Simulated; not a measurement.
# Calculated records

```cif
data_al
_symmetry_space_group_name_H-M 'P 1'
_symmetry_Int_Tables_number 1
_cell_length_a 14.8800
_cell_length_b 14.8800
_cell_length_c 3.7787
_cell_angle_alpha 90.000
_cell_angle_beta 90.000
_cell_angle_gamma 90.000
_cell_volume 836.66
loop_
_atom_site_label
_atom_site_type_symbol
_atom_site_fract_x
_atom_site_fract_y
_atom_site_fract_z
_atom_site_occupancy
Al1 Al 0.21789 0.50000 0.00000 1
Al2 Al 0.36166 0.36166 0.00000 1
Al3 Al 0.36166 0.63834 0.00000 1
Al4 Al 0.50000 0.21789 0.00000 1
Al5 Al 0.50000 0.50000 0.00000 1
Al6 Al 0.50000 0.78211 0.00000 1
Al7 Al 0.63834 0.36166 0.00000 1
Al8 Al 0.63834 0.63834 0.00000 1
Al9 Al 0.78211 0.50000 0.00000 1
Al10 Al 0.22640 0.36338 0.50000 1
Al11 Al 0.22640 0.63662 0.50000 1
Al12 Al 0.36338 0.22640 0.50000 1
Al13 Al 0.36060 0.50000 0.50000 1
Al14 Al 0.36338 0.77360 0.50000 1
Al15 Al 0.50000 0.36060 0.50000 1
Al16 Al 0.50000 0.63940 0.50000 1
Al17 Al 0.63662 0.22640 0.50000 1
Al18 Al 0.63940 0.50000 0.50000 1
Al19 Al 0.63662 0.77360 0.50000 1
Al20 Al 0.77360 0.36338 0.50000 1
Al21 Al 0.77360 0.63662 0.50000 1
_calc_subject 'Al wire along [100], 21 atoms a period: bands along the axis'
_calc_method 'DFT PBE, plane waves, PAW; relaxation of a wire's period; PAW set soft_1 (and 1 further level or step)'
_calc_program 'unnamed code'
_calc_settings_of_one_run 'cutoff 420 eV, 1×1×20 k-mesh, Fermi-Dirac occupations, smearing width 0.05 eV, PAW set soft 1'
_calc_cost '2 runs, 85 s in all on 4 threads of Arm Neoverse V2, shared host (the runs of this entry)'
_calc_notes 'Values taken over the cell’s volume include its vacuum.'
_calc_cell_length_pbe '3.779 Å'
_calc_ballistic_conductance_by_band_crossings_a_lower_bound_pbe '15 G₀'
```

[Logs are printed without paths, hosts, clocks, repeated set-up lines and the standing remarks that a program may print on its own settings, such as how far it seeks lower states.]

[Hosts, paths, dates, database ids (printed as entryN), source tags and the programs' standing remarks are cut or masked in the printed files.]
